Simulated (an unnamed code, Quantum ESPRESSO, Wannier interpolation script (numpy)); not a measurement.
# Berry curvature and Hall response of 1 ML Cr on Nb(110), 1 substrate layers, part 2 of 2

Wanted: a Wannier model of 1 ML Cr on Nb(110), 1 substrate layers with spin–orbit coupling, checked against the run, and its Hall response.

unnamed code; PBE, plane waves, spinors with spin–orbit coupling; Wannier interpolation.

So far. Step 2 (The state with spin–orbit coupling): The run ends ferromagnetic, in the typed pattern.

### Step 4. Interpolation on dense meshes

Level of this step: Wannier interpolation of PBE plane-wave DFT on spinors with spin-orbit coupling, norm-conserving fully relativistic potentials; rigid bands, intrinsic parts; majority spin along the axis (Wannier interpolation script (numpy)).

The Berry curvature peaks sharply where spin–orbit coupling splits states near the Fermi energy, so the sum is repeated on finer meshes, and a temperature smooths the occupation step.

A script picks the subspace from the projections, lowers the spread by a short descent, and takes spin and orbital operators from the orthonormalised projections. Pairs of states closer than 0.02 eV are damped in the spin and orbital sums (the key broadening serves the optics alone). Meshes are rounded to multiples of the Wannier mesh, and the results are averaged over the point group, which imposes its zeros and equalities. The tops of the windows are set anew from the energies on the Wannier mesh. The cell holds 16.2 Å along the normal, vacuum included. Logs give S/cm of that cell; tables and results give the sheet's conductance, and components with a current or field along the normal have no meaning. The axis is that of the majority spin, which the programs print as a positive magnetization.

The input, berry.in:

```
seed = w
model = projections
fermi_energy = 1.59669
temperature = 300
threads = 2
electrons = 11
moments = -0.000 -0.000 -0.187  0.000 -0.000 3.090
meshes = 45 45 1  95 95 1  145 145 1
reduce_mesh = true
outer_window = -4.23 39.44
frozen_window = -4.23 4.60
subspace_iterations = 15
spread_steps = 150
start = atomic
broadening = 0.1
plane = -0.5 -0.5 -0.0  1 0 0  0 1 0
plane_points = 61
node_window = 0.2
node_mesh = 14
tight_binding_limit = true
bands_file = bands.tsv
path = 0 0 0  0.5 -0.5 0  0.62500004 -0.37499996 0  0.37499996 0.37499996 0  0 0 0  0.5 0 0
check_window = 1.5
```

Launch:

```console
> python berry.py berry.in
```

The program printed:

```text
Wannier interpolation of Berry-phase quantities

 bands 189, functions 36, k-points 25 (5 5 1), neighbours 8
 states in the outer window: 145 to 172; frozen: 18 to 22
 subspace: Omega_I = 33.3984 A^2 after 15 iterations; least singular value of the projections 4.31e-02; spread descent 56 steps; share on the trial orbitals 0.9528
 total spread 46.4228 A^2
   n      centre (A)                     spread (A^2)
   1    0.0000    0.0000    7.7563     1.4909
   2    0.0000    0.0000    7.7647     1.4545
   3    0.0000    0.0000    5.6562     1.5446
   4    0.0000    0.0000    5.6332     1.5646
   5    0.0000    0.0000    6.4449     1.8590
   6    0.0000    0.0000    6.4449     1.8380
[...]
sums are averaged over 4 operations of the point group (2 with time reversal)
 Fermi level of the model for 11 electrons at 300 K: 1.6024 eV (+6 meV from the typed one)

 bands on the path within 1.5 eV of the Fermi level: miss against the run's own, r.m.s. 12.8 meV, largest 71 meV (1360 levels)
 model ready after 10 s

 anomalous Hall conductivity at the Fermi level (S/cm)
   mesh            T = 0: yz          zx          xy    |  T: yz          zx          xy       seconds   points summed
   45   45    1          0.0         0.0       -46.9  |         0.0         0.0       -73.7       2.4      2025
   95   95    1          0.0         0.0       135.5  |         0.0         0.0       -41.7       2.9      2500
  145  145    1          0.0         0.0       -33.6  |         0.0         0.0       -58.5       6.5      5625
 mesh 45 45 1: spin Hall z:xy x:yz y:zx     -32.4      -5.2       1.2; orbital    1298.0      10.6     558.5; Nernst   0.000   0.000   0.178
 mesh 95 95 1: spin Hall z:xy x:yz y:zx     -30.8      -5.0      -0.3; orbital    1301.8      11.2     569.4; Nernst   0.000   0.000   0.245
 mesh 145 145 1: spin Hall z:xy x:yz y:zx     -27.7      -5.0       0.3; orbital    1305.4      11.0     571.8; Nernst   0.000   0.000   0.214
 without the off-diagonal position elements, mesh 95 95 1, at T:         0.0         0.0       -41.7
 largest part removed by the averaging on the shifted mesh 45 45 1 (noise of model and mesh): ahc 0, shc 13, ohc 8

 at the Fermi level, T = 300 K: states below 11.000, density of states 2.396 /eV a cell
 anomalous Nernst conductivity yz zx xy (A/(m K)):     0.000     0.000     0.214
 plasma energies xx yy zz (eV):    2.762    2.498    0.000
 spin moment of the model (muB):    0.000    0.000    3.425
 orbital moment about the atoms (muB):   0.0000   0.0000  -0.0211
 spin Hall conductivity ((hbar/e) S/cm); rows current, columns field
   x         0.0        0.0        0.0
             0.0        0.0       -5.0
             0.0        8.8        0.0
   y         0.0        0.0       -2.8
             0.0        0.0        0.0
             0.3        0.0        0.0
   z         0.0      -27.7        0.0
            20.3        0.0        0.0
             0.0        0.0        0.0
 orbital (atom-centred) Hall conductivity ((hbar/e) S/cm); rows current, columns field
   x         0.0        0.0        0.0
             0.0        0.0       11.0
             0.0     -782.5        0.0
   y         0.0        0.0       42.3
             0.0        0.0        0.0
           571.8        0.0        0.0
   z         0.0     1305.4        0.0
          -801.2        0.0        0.0
             0.0        0.0        0.0
 Berry curvature dipole D_ab:   0.0000  -0.0005   0.0000   0.0292   0.0000   0.0000   0.0000   0.0000   0.0000

[...]
curvature map on 61 x 61 points: largest |Omega| x y z (A^2)       16.4       34.1       68.2

 touching points of neighbouring bands within 0.2 eV: 0 found (1 s; the search isn't exhaustive)
    k (fractional)              lower band  E-EF (eV)  Chern number

 done after 27 s
```

It took 27 s on 2 threads of Arm Neoverse V2, shared host; peak memory 0.57 GiB.

The model follows the run's bands within 1.5 eV of the Fermi energy to 13 meV r.m.s. and 71 meV at worst, inside the 50 and 400 meV that were set as limits.

Wannier model against the run's bands. The electronic bands at the labelled points (eV, zero at the Fermi level of the self-consistent run; # counts the bands kept):

| point | #7 | #8 | #9 | #10 | #11 | #12 | #13 | #14 |
| --- | --- | --- | --- | --- | --- | --- | --- | --- |
| Γ | -1.16 | -0.97 | -0.79 | -0.75 | -0.51 | -0.46 | 0.12 | 0.66 |
| 0.47 of the way | -1.42 | -1.12 | -0.78 | -0.68 | 0.04 | 0.34 | 0.42 | 0.74 |
| Y | -1.25 | -0.85 | -0.28 | -0.15 | 0.31 | 1.40 | 1.61 | 1.99 |
| 0.47 of the way | -1.15 | -0.96 | -0.33 | -0.27 | 0.28 | 1.30 | 1.35 | 2.05 |
| C0 | -1.31 | -1.00 | -0.53 | -0.42 | 0.35 | 0.66 | 0.97 | 1.56 |
| 0.47 of the way | -0.78 | -0.73 | -0.48 | -0.18 | 0.05 | 0.12 | 1.13 | 1.22 |
| Σ0 | -1.31 | -1.00 | -0.53 | -0.42 | 0.35 | 0.66 | 0.97 | 1.56 |
| 0.53 of the way | -1.31 | -1.25 | -1.09 | -0.76 | -0.23 | -0.20 | 0.15 | 0.49 |
| Γ | -1.16 | -0.97 | -0.79 | -0.75 | -0.51 | -0.46 | 0.12 | 0.66 |
| 0.47 of the way | -1.23 | -0.93 | -0.88 | -0.68 | -0.50 | -0.14 | 0.16 | 0.54 |
| S | -0.75 | -0.73 | -0.45 | -0.20 | 0.01 | 0.11 | 1.14 | 1.25 |

The same for DFT:

| point | #7 | #8 | #9 | #10 | #11 | #12 | #13 | #14 |
| --- | --- | --- | --- | --- | --- | --- | --- | --- |
| Γ | -1.16 | -0.97 | -0.79 | -0.75 | -0.51 | -0.46 | 0.12 | 0.66 |
| Y | -1.23 | -0.82 | -0.29 | -0.14 | 0.34 | 1.40 | 1.59 | 1.96 |
| C0 | -1.31 | -1.00 | -0.53 | -0.41 | 0.34 | 0.66 | 0.96 | 1.56 |
| Σ0 | -1.31 | -1.00 | -0.53 | -0.41 | 0.34 | 0.66 | 0.96 | 1.56 |
| Γ | -1.16 | -0.97 | -0.79 | -0.75 | -0.51 | -0.46 | 0.12 | 0.66 |
| S | -0.78 | -0.75 | -0.45 | -0.21 | 0.01 | 0.11 | 1.10 | 1.21 |

On the meshes from coarse to fine the Hall conductance at 300 K reads -0.307, -0.174 and -0.244 e²/h. The last step changes it by about 29 %, so the sum is not converged.

On the meshes from coarse to fine the spin Hall component z:xy at 300 K reads -0.135, -0.128 and -0.115 (hbar/e) e²/h. The value is small, and the last step changes it by about 0.01.

T = 300 K, mesh [145, 145, 1]. The anomalous Hall conductivity, xy by shift of the Fermi energy, zero at the neutral filling:

| shift of the Fermi energy (eV) | anomalous Hall conductivity, xy (e²/h) |
| --- | --- |
| -1.50 | 0.591 |
| -1.35 | 0.301 |
| -1.20 | 1.01 |
| -1.05 | 0.1 |
| -0.95 | -0.291 |
| -0.80 | 0.09 |
| -0.65 | -0.063 |
| -0.50 | 0.399 |
| -0.35 | 0.036 |
| -0.20 | -0.532 |
| -0.05 | -0.327 |
| 0.00 | -0.244 |
| 0.05 | -0.436 |
| 0.20 | -0.977 |
| 0.35 | 0.319 |
| 0.50 | 0.407 |
| 0.65 | -0.707 |
| 0.80 | -0.009 |
| 0.95 | 0.407 |
| 1.05 | -0.926 |
| 1.20 | 0.248 |
| 1.35 | 0.052 |
| 1.50 | 0.279 |

T = 300 K, mesh [145, 145, 1]. Table of spin Hall conductivity, z:xy by shift of the Fermi energy, zero at the neutral filling:

| shift of the Fermi energy (eV) | spin Hall conductivity, z:xy ((hbar/e) e²/h) |
| --- | --- |
| -1.50 | -0.309 |
| -1.40 | -0.245 |
| -1.30 | -0.123 |
| -1.20 | -0.215 |
| -1.10 | -0.085 |
| -1.00 | -0.136 |
| -0.90 | -0.063 |
| -0.80 | 0.109 |
| -0.65 | -0.096 |
| -0.55 | -0.206 |
| -0.45 | -0.007 |
| -0.35 | 0.1 |
| -0.25 | 0.093 |
| -0.15 | -0.011 |
| -0.05 | -0.112 |
| 0.00 | -0.115 |
| 0.05 | -0.141 |
| 0.15 | -0.502 |
| 0.25 | -0.429 |
| 0.35 | -0.386 |
| 0.45 | -0.581 |
| 0.55 | -0.527 |
| 0.65 | -0.705 |
| 0.80 | -0.512 |
| 0.90 | -0.664 |
| 1.00 | -0.669 |
| 1.10 | -0.691 |
| 1.20 | -0.323 |
| 1.30 | -0.221 |
| 1.40 | -0.318 |
| 1.50 | -0.234 |

Sign(Ω) log10(1 + |Ω|/Å²), Ω along z of the filled states over k along [1.0, 0.0, 0.0] and k along [0.0, 1.0, 0.0].

Ten even steps from '0' (-0.54) to '9' (0.85), each cell a mean:
```
333333433345321123343213333333
332123353344554333345323344333
330033473345753343434323344433
333333443333344444433322334443
433434444433344444432222233334
335644457753445544343212222223
333333576895444554445522334333
444333369995443333455433334444
455533335544444333345433444434
347743444444443333334543444433
134444454444433333344543434431
133334455333333333344444344542
333444444433333333344444337743
433444434433333333345533336544
444333344554444444489853234434
234432225444554444597675334432
212222212333344444357754448732
333332222233334333323443445333
344333223334444433332344333333
334443323434443457654485430033
333444322443444465443363321233
333334322444322233443223333333
```
Columns: k along [1.0, 0.0, 0.0] from -0.5 to 0.5; rows upwards: k along [0.0, 1.0, 0.0] from -0.5 to 0.5.

### Step 5. A second gauge

The Hall conductivity doesn't hang on the choice of functions if both span the same states, so a second set is a check.

The input, berry.in:

```
seed = w
model = tb_file
fermi_energy = 1.59669
temperature = 300
threads = 2
electrons = 11
moments = -0.000 -0.000 -0.187  0.000 -0.000 3.090
meshes = 45 45 1  95 95 1
all_quantities = false
reduce_mesh = true
bands_file = bands.tsv
path = 0 0 0  0.5 -0.5 0  0.62500004 -0.37499996 0  0.37499996 0.37499996 0  0 0 0  0.5 0 0
check_window = 1.5
```

Launch:

```console
> python berry.py berry.in
```

The program printed:

```text
Wannier interpolation of Berry-phase quantities

 model read from w_tb: 36 functions, 55 lattice vectors, mesh 5 5 1
 total spread 34.8398 A^2
   n      centre (A)                     spread (A^2)
   1   -0.4737    0.0000    8.2038     1.0742
   2    0.4737    0.0000    8.2038     1.0742
   3    0.4062   -1.2279    6.2997     1.2993
   4    0.4062    1.2279    6.2997     1.2993
   5    1.2354    0.0000    7.8343     0.9870
   6   -1.2354    0.0000    7.8343     0.9870
[...]
sums are averaged over 4 operations of the point group (2 with time reversal)
 Fermi level of the model for 11 electrons at 300 K: 1.6038 eV (+7 meV from the typed one)

 bands on the path within 1.5 eV of the Fermi level: miss against the run's own, r.m.s. 10.4 meV, largest 56 meV (1361 levels)
 model ready after 1 s

 anomalous Hall conductivity at the Fermi level (S/cm)
   mesh            T = 0: yz          zx          xy    |  T: yz          zx          xy       seconds   points summed
   45   45    1          0.0         0.0      -108.5  |         0.0         0.0       -75.9       1.0      2025
   95   95    1          0.0         0.0       -65.9  |         0.0         0.0       -39.7       1.2      2500
 largest part removed by the averaging on the shifted mesh 45 45 1 (noise of model and mesh): ahc 1

 at the Fermi level, T = 300 K: states below 11.001, density of states 2.336 /eV a cell
 anomalous Nernst conductivity yz zx xy (A/(m K)):     0.000     0.000    -0.002

[...]
done after 3 s
```

Run time: 3.2 s. Hardware: 2 threads; peak memory 0.13 GiB; 5.7 s of CPU time.

This step gave:

```
miss along the path near the Fermi energy, r.m.s. : 0.01038 eV
total spread                                      : 34.84 Å²
```

On the same mesh the Hall value goes from -0.174 to -0.166 e²/h, a change of 4.8 %, on a mesh that isn't converged, so noise and choice aren't told apart. The Nernst value goes from 0.40 to -0.0036 nA/K.

### Step 6. Results

```yaml
state: ferromagnetic
anomalous_hall_conductivity_at_300_k_sigma_xy: -0.244 e²/h
anomalous_nernst_conductivity_at_300_k: 0.35 nA/K, in doubt
spin_hall_conductivity_z_xy_spin_current_field_at_300_k: -0.115 (hbar/e) e²/h
wannier_functions: 36, miss along the path 13 meV r.m.s. near the Fermi energy
```

In words: At 300 K the intrinsic Hall conductivity of the sheet is -0.244 e²/h (in doubt, see below). The spin Hall conductivity z:xy is -0.115 (hbar/e) e²/h. Within ±1.0 eV this spin Hall component is largest in size, about -0.72, with the Fermi energy shifted by 0.70 eV, and it changes sign in that range; away from zero shift the mesh wasn't checked. In doubt: the Hall value (not converged in the mesh), the Nernst value (on a common mesh another Wannier model of this state gives -0.00361 against 0.396 for one component) and the spin Hall value (not converged in the mesh). A shift of the Fermi energy by ±0.1 eV moves the largest component between -0.707 and -0.244 e²/h, so doping, disorder or another functional can change it much. The curvature on the map reaches about 68 Å². In the results only the spin Hall component with the spin along the moments is given; where spin–orbit splittings are small, it also hangs on the damping of close pairs (0.02 eV here). Only the intrinsic part is computed; wherever there are carriers, scattering adds side-jump and skew parts of either sign. The typed magnetic state was kept; it was not shown to be the lowest, and a real sample may order otherwise. The atoms were not relaxed.

[Logs and program files are shortened in this print: banners, set-up blocks, solver, clock and traceback lines can be left out without a mark of their own.]

[Logs are printed without paths, hosts, clocks, repeated set-up lines and the standing remarks that a program may print on its own settings, such as how far it seeks lower states.]

[Hosts, paths, dates, database ids (printed as entryN), source tags and the programs' standing remarks are cut or masked in the printed files.]

[Where a cell is said to come from a database of computed structures, the database is the Materials Project.]

[Lattice constants of own cells that a recipe calls measured were typed without a cited source.]

[This study's Quantum ESPRESSO runs used version 7.5.]
